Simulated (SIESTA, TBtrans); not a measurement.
# Transport through 17 atomic layers of GaAs(001), As-terminated, between Pd(100) leads (relaxed at zero bias, lead layers held), part 2 of 3

A study of how the conductance of 17 atomic layers of GaAs(001), As-terminated, between Pd(100) leads (relaxed at zero bias, lead layers held) changes with the level of theory. The current runs along the third cell vector; the first and last atoms are layers of the leads.

SIESTA 5.4.2 and TBtrans 5.4.2; PBE, numerical atomic orbitals (DZP), PseudoDojo norm-conserving files converted to PSML; other levels are named step by step (the session's first sound run).

So far. Step 2 (Relaxation with the leads held): The path lists 4 of the run's 5 geometries; the energy of the last one is missing from the table. From the first geometry to the last the energy changes by -0.479 eV. Step 3 (The electrode): SIESTA lists orbital radii in bohr. The longest on the lead's atoms, 7.50 bohr, is 3.97 Å, so two such orbitals overlap up to 7.94 Å; the nearest atoms of layers two apart are 10.05 Å apart.

In doubt: a PseudoDojo file used here is known to give poor structures and forces, which bears on pressures, cells, forces and phonons.

## (4) Self-consistent junction, 0 V, case PBE, DZP, periodic

This step: PBE, numerical atomic orbitals (DZP), PseudoDojo norm-conserving files converted to PSML; periodic run of the junction (SIESTA 5.4.2).

System of this step: 17 atomic layers of GaAs(001), As-terminated, between Pd(100) leads as built, then relaxed. The cell holds 43 atoms: 26 Pd, 9 As and 8 Ga. Cell: a = 3.940 Å, b = 3.940 Å, c = 50.856 Å, α = 90.0°, β = 90.0°, γ = 90.0°. Regions: left electrode layer, 8 atoms (8 Pd); scattering region, 27 atoms (10 Pd, 9 As and 8 Ga); right electrode layer, 8 atoms (8 Pd). The structure's axis is c.

The junction runs as a periodic cell, and its Hamiltonian is saved for the transmission.

File DEV.fdf:

```
SystemLabel DEV
NumberOfAtoms 43
NumberOfSpecies 3
%block ChemicalSpeciesLabel
  1 46 Pd
  2 33 As
  3 31 Ga
%endblock ChemicalSpeciesLabel
LatticeConstant 1.0 Ang
%block LatticeVectors
  3.940000 0.000000 0.000000
  0.000000 3.940000 0.000000
  0.000000 0.000000 50.855540
%endblock LatticeVectors
AtomicCoordinatesFormat Ang
%block AtomicCoordinatesAndAtomicSpecies
  0.000000 0.000000 0.985000 1
  1.970000 1.970000 0.985000 1
  1.970000 0.000000 2.955000 1
  0.000000 1.970000 2.955000 1
  0.000000 0.000000 4.925000 1
  1.970000 1.970000 4.925000 1
  1.970000 0.000000 6.895000 1
  0.000000 1.970000 6.895000 1
  0.000000 0.000000 8.894210 1
  1.970000 1.970000 8.852105 1
  1.970000 0.000000 10.813673 1
  0.000000 1.970000 10.937970 1
  -0.000000 -0.000000 12.479235 2
  1.970000 0.000000 14.113512 3
  1.970000 1.970000 15.585759 2
  -0.000000 1.970000 17.070747 3
  0.000000 0.000000 18.536490 2
  1.970000 -0.000000 20.015099 3
  1.970000 1.970000 21.489060 2
  0.000000 1.970000 22.966864 3
  0.000000 0.000000 24.443767 2
  1.970000 0.000000 25.919736 3
  1.970000 1.970000 27.397528 2
  0.000000 1.970000 28.870452 3
  -0.000000 0.000000 30.348526 2
  1.970000 0.000000 31.814050 3
  1.970000 1.970000 33.298671 2
  -0.000000 1.970000 34.772305 3
  0.000000 -0.000000 36.405358 2
  1.970000 -0.000000 37.947898 1
  0.000000 1.970000 38.070890 1
  0.000000 0.000000 39.991727 1
  1.970000 1.970000 40.034839 1
  1.970000 -0.000000 41.998323 1
  0.000000 1.970000 41.985890 1
  0.000000 0.000000 43.960540 1
  1.970000 1.970000 43.960540 1
  1.970000 0.000000 45.930540 1
  0.000000 1.970000 45.930540 1
  0.000000 0.000000 47.900540 1
  1.970000 1.970000 47.900540 1
  1.970000 0.000000 49.870540 1
  0.000000 1.970000 49.870540 1
%endblock AtomicCoordinatesAndAtomicSpecies
XC.Functional GGA
XC.Authors PBE
PAO.BasisSize DZP
PAO.EnergyShift 0.01 Ry
PAO.SplitNorm 0.15
Mesh.Cutoff 300 Ry
ElectronicTemperature 300 K
Spin non-polarized
MaxSCFIterations 200
SCF.MustConverge true
SCF.DM.Tolerance 0.0001
SCF.H.Tolerance 0.001 eV
SCF.Mixer.Method Pulay
SCF.Mixer.Weight 0.05
SCF.Mixer.History 10
WriteMullikenPop 1
%block kgrid.MonkhorstPack
  8 0 0 0.0
  0 8 0 0.0
  0 0 2 0.0
%endblock kgrid.MonkhorstPack
%block TS.Elecs
  Left
  Right
%endblock TS.Elecs
%block TS.Elec.Left
  HS ELEC.TSHS
  DM-init bulk
  chemical-potential Left
  semi-inf-direction -A3
  electrode-position 1
  bulk true
  Eta 0.0001 eV
  Out-of-core false
  tbt.Out-of-core false
%endblock TS.Elec.Left
%block TS.Elec.Right
  HS ELEC.TSHS
  DM-init bulk
  chemical-potential Right
  semi-inf-direction +A3
  electrode-position end -1
  bulk true
  Eta 0.0001 eV
  Out-of-core false
  tbt.Out-of-core false
%endblock TS.Elec.Right
%block TS.ChemPots
  Left
  Right
%endblock TS.ChemPots
%block TS.ChemPot.Left
  mu V/2
  contour.eq
    begin
      C-Left
      T-Left
    end
%endblock TS.ChemPot.Left
%block TS.Contour.C-Left
  part circle
  from -110.0 eV + V/2 to -10 kT + V/2
  points 40
  method g-legendre
%endblock TS.Contour.C-Left
%block TS.Contour.T-Left
  part tail
  from prev to inf
  points 10
  method g-fermi
%endblock TS.Contour.T-Left
%block TS.ChemPot.Right
  mu -V/2
  contour.eq
    begin
      C-Right
      T-Right
    end
%endblock TS.ChemPot.Right
%block TS.Contour.C-Right
  part circle
  from -110.0 eV - V/2 to -10 kT - V/2
  points 40
  method g-legendre
%endblock TS.Contour.C-Right
%block TS.Contour.T-Right
  part tail
  from prev to inf
  points 10
  method g-fermi
%endblock TS.Contour.T-Right
TS.Elecs.Neglect.Principal true
TS.Contours.Eq.Pole 2.5 eV
%block TS.Contours.nEq
  neq
%endblock TS.Contours.nEq
%block TS.Contour.nEq.neq
  part line
  from -|V|/2 - 5 kT to |V|/2 + 5 kT
  delta 0.02 eV
  method mid-rule
%endblock TS.Contour.nEq.neq
Diag.ParallelOverK true
SaveElectrostaticPotential true
DM.UseSaveDM true
SolutionMethod diagon
TS.HS.Save true
```

Run with:

```
> OMP_NUM_THREADS=1 mpirun -n 4 siesta DEV.fdf > periodic.scf0.out
```

Output:

```text
[set-up: chosen lines alone; mixer, timer, moment and ruler lines and repeats of a warning are left out throughout]
                           *  WELCOME TO SIESTA  *
reinit: Reading from file DEV.fdf
reinit: System Label: DEV
Semicore shell(s) with  8 electrons included in the valence for Pd
Semicore shell(s) with 10 electrons included in the valence for As
Semicore shell(s) with 10 electrons included in the valence for Ga
# WARNING: This information might be incomplete!
siesta: System type = bulk
initatomlists: Number of atoms, orbitals, and projectors:     43   800   774
redata: Spin configuration                          = none
redata: Mesh Cutoff                                 =   300.0000 Ry
redata: Max. number of SCF Iter                     =      200
Total number of electrons:   707.000000
siesta: k-grid: Number of k-points = 77
Attempting to read DM from file... Failed...
InitMesh: MESH = 48 x 48 x 540 = 1244160
InitMesh: Mesh cutoff (required, used) =   300.000   311.611 Ry
[...]
iscf     Eharris(eV)        E_KS(eV)     FreeEng(eV)     dDmax    Ef(eV) dHmax(eV)
   scf:    1  -137290.818130  -138092.690166  -138092.817865  1.016155 -4.748992145.572936
   scf:    2   352647.904556    20628.573369    20628.491290  2.296369 -0.760548**********
   scf:    3  -129453.463377  -138188.095282  -138188.190245  2.312529 -4.405446127.967100
   scf:    4  -138345.336866  -138408.295839  -138408.415554  0.181431 -4.555321 37.910844
   scf:    5  -138356.337982  -138401.077256  -138401.199737  0.072403 -4.572871 47.831997
   scf:    6  -138349.523198  -138387.418568  -138387.540710  0.032319 -4.568616 61.177390
   scf:    7  -138433.111960  -138420.321086  -138420.445715  0.045243 -4.544846 36.144666
   scf:    8  -138447.022836  -138437.689794  -138437.819168  0.046337 -4.514691 14.843352
   scf:    9  -138437.005169  -138438.531316  -138438.664015  0.033218 -4.508625 14.413034
   scf:   10  -138441.726527  -138441.168906  -138441.304982  0.035190 -4.508019  6.432956
   scf:   11  -138442.055860  -138441.808109  -138441.944118  0.010368 -4.525084  3.784829
   scf:   12  -138442.027535  -138442.115247  -138442.252086  0.032487 -4.561920  1.575481
   scf:   13  -138442.115251  -138442.153703  -138442.290566  0.006387 -4.568367  1.409805
   scf:   14  -138442.108977  -138442.152601  -138442.289533  0.004344 -4.571780  1.438175
   scf:   15  -138442.192335  -138442.181326  -138442.318270  0.003286 -4.572005  0.915393
   scf:   16  -138442.223473  -138442.208259  -138442.345982  0.009624 -4.576480  0.722685
   scf:   17  -138442.231804  -138442.223313  -138442.361715  0.010571 -4.584069  0.491267
   scf:   18  -138442.224854  -138442.227802  -138442.366622  0.004401 -4.586461  0.211544
   scf:   19  -138442.229483  -138442.228902  -138442.367838  0.001412 -4.588795  0.121927
   scf:   20  -138442.224969  -138442.227992  -138442.366986  0.001056 -4.590530  0.272892
   scf:   21  -138442.229632  -138442.229521  -138442.368589  0.000755 -4.591321  0.070137
   scf:   22  -138442.229624  -138442.229649  -138442.368731  0.000449 -4.591609  0.063112
   scf:   23  -138442.229783  -138442.229754  -138442.368861  0.000438 -4.591610  0.047498
   scf:   24  -138442.229884  -138442.229841  -138442.368962  0.000523 -4.591638  0.038135
   scf:   25  -138442.229763  -138442.229822  -138442.368988  0.000586 -4.591866  0.035770
   scf:   26  -138442.229815  -138442.229836  -138442.369017  0.000228 -4.591875  0.018080
   scf:   27  -138442.229799  -138442.229821  -138442.369038  0.000455 -4.591541  0.013567
   scf:   28  -138442.229813  -138442.229817  -138442.369041  0.000045 -4.591502  0.009102
   scf:   29  -138442.229789  -138442.229805  -138442.369049  0.000185 -4.591032  0.014367
   scf:   30  -138442.229764  -138442.229789  -138442.369056  0.000191 -4.590514  0.012223
   scf:   31  -138442.229780  -138442.229785  -138442.369059  0.000084 -4.590291  0.003243
   scf:   32  -138442.229771  -138442.229779  -138442.369059  0.000048 -4.590200  0.005533
   scf:   33  -138442.229773  -138442.229776  -138442.369060  0.000018 -4.590157  0.004113
   scf:   34  -138442.229767  -138442.229772  -138442.369060  0.000024 -4.590114  0.004003
   scf:   35  -138442.229759  -138442.229766  -138442.369060  0.000037 -4.590022  0.003459
   scf:   36  -138442.229761  -138442.229763  -138442.369061  0.000013 -4.589986  0.002080
   scf:   37  -138442.229760  -138442.229762  -138442.369061  0.000015 -4.589949  0.001703
   scf:   38  -138442.229759  -138442.229761  -138442.369061  0.000010 -4.589934  0.000991
SCF Convergence by DM+H criterion
max |DM_out - DM_in|         :     0.0000102761
max |H_out - H_in|      (eV) :     0.0009909912
SCF cycle converged after 38 iterations
[...]
siesta: E_KS(eV) =          -138442.2298
[...]
Max    0.281322    constrained
[...]
siesta: Final energy (eV):
siesta:  Band Struct. =  -20829.764529
siesta:       Kinetic =   64470.278432
siesta:       Hartree =  343008.230224
siesta:         Edftu =       0.000000
siesta:       Eso     =       0.000000
siesta:    Ext. field =       0.000000
siesta:         Exch. =  -23959.926237
siesta:         Corr. =   -1384.990354
siesta:     Bulk bias =       0.000000
siesta:   Exch.-corr. =  -25344.916590
siesta:  Ion-electron = -752070.373077
siesta:       Ion-ion =  231494.551251
siesta:       Ekinion =       0.000000
siesta: D3 dispersion =       0.000000
siesta:         Total = -138442.229761
siesta:         Fermi =      -4.589934
[...]
WARNING: BASIS_ENTHALPY and BASIS_HARRIS_ENTHALPY files are deprecated. They will be removed in future releases.
[...]
Job completed
Job completed
```

It took 33 min on 4 MPI ranks of Arm Neoverse V1, shared host; peak memory 2 GiB.

Numbers from this step:

| Item | Value |
| --- | --- |
| free energy | -138442.3691 eV |
| Fermi energy | -4.590 eV |
| orbitals | 800 |
| lead step | 0.01210 eV |

This run is periodic; the leads' self-energies come in only at the next step. Counted from each run's Fermi level, the end layer's on-site energies lie 0.012 eV from those of the bulk electrode, a small step on average.

## (5) Transmission at zero bias, case PBE, DZP, periodic

This step: PBE, numerical atomic orbitals (DZP), PseudoDojo norm-conserving files converted to PSML; Hamiltonian of the periodic cell between leads' self-energies (TBtrans 5.4.2).

T(E) comes from the Green function of the saved Hamiltonian with both leads attached, energy by energy.

File TBT.fdf:

```
TS.Voltage 0 eV
TBT.HS DEV.TSHS
%block TBT.k
  14 0 0 0.0
  0 14 0 0.0
  0 0 1 0.0
%endblock TBT.k
%block TBT.Contour.line
  from -1.02 eV to 1.02 eV
  delta 0.04 eV
  method mid-rule
%endblock TBT.Contour.line
TBT.T.Bulk true
TBT.DOS.Gf true
TBT.T.Eig 0
TBT.Elecs.Eta 0.0001 eV
%include DEV.fdf
```

Run with:

```
> OMP_NUM_THREADS=1 mpirun -n 4 tbtrans TBT.fdf > periodic.tbt0.out
```

Output:

```text
[set-up: chosen lines alone; mixer, timer, moment and ruler lines and repeats of a warning are left out throughout]
                           *  WELCOME TO TBtrans  *
reinit: Reading from file TBT.fdf
reinit: System Label: DEV
tbt: Number of transport k-points = 100
tbt: Electronic temperature (reference)             =  300.0000 K
tbt: No applied bias
tbt:           >> Electrodes <<
tbt: >> Left
tbt:   Chemical shift                               =    0.000000 eV
tbt:   Electronic temperature                       =  300.000000 K
tbt:   Electrode self-energy imaginary Eta          =  0.1000E-03 eV
tbt: >> Right
tbt:   Chemical shift                               =    0.000000 eV
tbt:   Electronic temperature                       =  300.000000 K
tbt:   Electrode self-energy imaginary Eta          =  0.1000E-03 eV
ts:              >> TBtrans contour <<
 Left principal cell is perfect!
 Right principal cell is perfect!
Region (27): [A]-device
  [ 9 -- 35 ]
  [ 1 -- 8 ]
  [ 9 -- 14 ]
  [ 36 -- 43 ]
  [ 29 -- 35 ]
Region (5): [TRI] device region
tbt: [memory] sum of electrode and sparse: 19.317 MB
tbt: Estimated file size of DEV.TBT.nc: 15.633 MB
[...]
Currents (ensure entire Fermi function window):
Left -> Right, V [V] / I [A]:  0.00000     V /  0.00000     A
Left -> Right, V [V] / P [W]:  0.00000     V /  0.00000     W
```

It took 9.3 min on 4 MPI ranks; peak memory 0.26 GiB.

Numbers from this step:

```
transmission at the Fermi level : 0.008747
open channels of the lead       : 3.163
conductance                     : 0.007477 G₀
conductance per area            : 3.73e12 S/m²
```

One spin. The transmission by energy, zero at the Fermi level:

| energy (eV) | transmission |
| --- | --- |
| -1.000 | 0.161 |
| -0.920 | 0.122 |
| -0.880 | 0.0746 |
| -0.800 | 0.0392 |
| -0.720 | 0.0204 |
| -0.640 | 0.0155 |
| -0.600 | 0.0168 |
| -0.560 | 0.0404 |
| -0.520 | 0.0237 |
| -0.440 | 0.00752 |
| -0.360 | 0.00646 |
| -0.320 | 0.00760 |
| -0.240 | 0.00626 |
| -0.160 | 0.00710 |
| -0.120 | 0.00736 |
| -0.040 | 0.00645 |
| 0.000 | 0.00875 |
| 0.040 | 0.00662 |
| 0.120 | 0.00811 |
| 0.160 | 0.00906 |
| 0.200 | 0.0222 |
| 0.240 | 0.00428 |
| 0.320 | 0.00529 |
| 0.360 | 0.00610 |
| 0.440 | 0.00812 |
| 0.520 | 0.0115 |
| 0.600 | 0.0186 |
| 0.640 | 0.0242 |
| 0.720 | 0.0421 |
| 0.800 | 0.0519 |
| 0.880 | 0.0757 |
| 0.920 | 0.0912 |
| 1.000 | 0.104 |

At the mean Fermi level; k in fractions of b1, b2. Transmission by k, the first 40 of 100 rows:

| k1 | k2 | weight | t |
| --- | --- | --- | --- |
| -0.4286 | 0 | 0.0102 | 0.02323 |
| -0.3571 | 0 | 0.0102 | 0.006936 |
| -0.2857 | 0 | 0.0102 | 0.00948 |
| -0.2143 | 0 | 0.0102 | 0.00289 |
| -0.1429 | 0 | 0.0102 | 0.01628 |
| -0.07143 | 0 | 0.0102 | 0.06492 |
| 0 | 0 | 0.005102 | 0.4298 |
| 0.5 | 0 | 0.005102 | 0.01344 |
| -0.4286 | 0.07143 | 0.0102 | 0.008322 |
| -0.3571 | 0.07143 | 0.0102 | 0.002554 |
| -0.2857 | 0.07143 | 0.0102 | 0.007001 |
| -0.2143 | 0.07143 | 0.0102 | 0.002284 |
| -0.1429 | 0.07143 | 0.0102 | 0.1078 |
| -0.07143 | 0.07143 | 0.0102 | 0.02114 |
| 0 | 0.07143 | 0.0102 | 0.05706 |
| 0.07143 | 0.07143 | 0.0102 | 0.02114 |
| 0.1429 | 0.07143 | 0.0102 | 0.1078 |
| 0.2143 | 0.07143 | 0.0102 | 0.002284 |
| 0.2857 | 0.07143 | 0.0102 | 0.007001 |
| 0.3571 | 0.07143 | 0.0102 | 0.002554 |
| 0.4286 | 0.07143 | 0.0102 | 0.008322 |
| 0.5 | 0.07143 | 0.0102 | 0.004039 |
| -0.4286 | 0.1429 | 0.0102 | 3.98e-5 |
| -0.3571 | 0.1429 | 0.0102 | 1.26e-4 |
| -0.2857 | 0.1429 | 0.0102 | 7.01e-5 |
| -0.2143 | 0.1429 | 0.0102 | 0.001254 |
| -0.1429 | 0.1429 | 0.0102 | 6.93e-4 |
| -0.07143 | 0.1429 | 0.0102 | 0.01726 |
| 0 | 0.1429 | 0.0102 | 0.01624 |
| 0.07143 | 0.1429 | 0.0102 | 0.01726 |
| 0.1429 | 0.1429 | 0.0102 | 6.93e-4 |
| 0.2143 | 0.1429 | 0.0102 | 0.001254 |
| 0.2857 | 0.1429 | 0.0102 | 7.01e-5 |
| 0.3571 | 0.1429 | 0.0102 | 1.26e-4 |
| 0.4286 | 0.1429 | 0.0102 | 3.98e-5 |
| 0.5 | 0.1429 | 0.0102 | 1.91e-5 |
| -0.4286 | 0.2143 | 0.0102 | 9.97e-7 |
| -0.3571 | 0.2143 | 0.0102 | 4.64e-7 |
| -0.2857 | 0.2143 | 0.0102 | 9.63e-6 |
| -0.2143 | 0.2143 | 0.0102 | 5.36e-5 |

Mulliken DOS an atom, one spin over height of the atomic layer and energy from the Fermi level.

Ten even steps from '0' (0.00 states/eV) to '9' (2.62 states/eV), each cell a mean:
```
1000000000000000000000
1000000000000000000000
1000000000000000000000
1000000000000000000000
1000000000000000000000
2000000000000000000000
1000000000000000000000
9000000000000000000000
1000000000000000000111
2100000000000000000112
3100000000000000000123
5100000000000000000235
8200000000000000000246
8200000000000000000245
7200000000000000000245
8200000000000000000244
9200000000000000000243
9200000000000000000243
7200000000000000000243
6200000000000000000243
6200000000000000000233
7200000000000000000233
```
Columns: height of the atomic layer (Å) from 8.87 to 42.0 (not evenly spaced); rows upwards: energy from the Fermi level (eV) from -1 to 1.

One spin. Table of open channels of the lead by energy, zero at the Fermi level:

energy (eV), open channels of the lead and a bar from the least value:
```
   -1.000       4.45 ##########################
   -0.920       4.53 ###########################
   -0.800       4.30 #########################
   -0.720       4.36 #########################
   -0.600       4.65 ############################
   -0.520       4.45 ##########################
   -0.440       4.55 ###########################
   -0.320       4.73 ############################
   -0.240       4.61 ###########################
   -0.160       4.95 ##############################
   -0.040       3.65 ####################
    0.000       3.16 ################
    0.040       2.69 ############
    0.160       1.98 ######
    0.240       1.47 ##
    0.320       1.19 
    0.440       1.31 #
    0.520       1.31 #
    0.600       1.29 #
    0.720       1.33 #
    0.800       1.33 #
    0.920       1.45 ##
    1.000       1.45 ##
```

One spin; device region. Table of density of states, device by energy, zero at the Fermi level; read off at these points:

| energy (eV) | density of states, device (states/eV) |
| --- | --- |
| -1.000 | 11.9 |
| -0.960 | 12.0 |
| -0.880 | 10.5 |
| -0.840 | 10.7 |
| -0.800 | 13.1 |
| -0.720 | 10.9 |
| -0.680 | 10.9 |
| -0.640 | 13.1 |
| -0.560 | 11.7 |
| -0.520 | 12.4 |
| -0.480 | 13.3 |
| -0.440 | 12.6 |
| -0.400 | 11.9 |
| -0.360 | 12.1 |
| -0.280 | 14.3 |
| -0.240 | 13.3 |
| -0.200 | 14.1 |
| -0.160 | 15.1 |
| -0.120 | 13.3 |
| -0.080 | 12.3 |
| -0.040 | 9.84 |
| 0.000 | 9.34 |
| 0.040 | 8.15 |
| 0.080 | 7.18 |
| 0.120 | 5.68 |
| 0.200 | 6.66 |
| 0.240 | 3.11 |
| 0.280 | 3.06 |
| 0.320 | 13.1 |
| 0.360 | 2.80 |
| 0.400 | 2.43 |
| 0.440 | 2.64 |
| 0.520 | 3.05 |
| 0.560 | 3.60 |
| 0.640 | 2.91 |
| 0.680 | 2.34 |
| 0.720 | 2.35 |
| 0.800 | 2.49 |
| 0.840 | 2.44 |
| 0.880 | 3.28 |
| 0.960 | 2.57 |
| 1.000 | 2.66 |

The conductance is 0.00748 G0. That is a thermal mean; T at the Fermi level itself gives 0.00875 G0, and T(E) is not smooth near it. The layers next to the electrodes carry up to 3.2 times the density of states of their neighbours, as a mean over the energy window, which a clean join to the bulk electrodes would not give, so these densities of states aren't the junction's own. In two junctions of this kind that were run again with their own Hamiltonian in the electrode layers, the excess vanished and the conductance moved by 4 and 5 % (one of them with a smaller broadening too); single k-points can move more. By hand: With G0 = 2e²/h = 77.48 µS, G = 0.00748 × 77.48 µS = 0.579 µS, a resistance of 1.73 MΩ a cell. Per area that is a resistance of 0.268 Ω µm². The largest transmission lies at normal incidence, 0.43.

(Continued in part 3 of 3.)

[Logs are printed without paths, hosts, clocks, repeated set-up lines and the standing remarks that a program may print on its own settings, such as how far it seeks lower states.]

[Hosts, paths, dates, database ids (printed as entryN), source tags and the programs' standing remarks are cut or masked in the printed files.]

[The hand estimate by Mott's formula is printed only where it lies within 25 % of the full integral.]
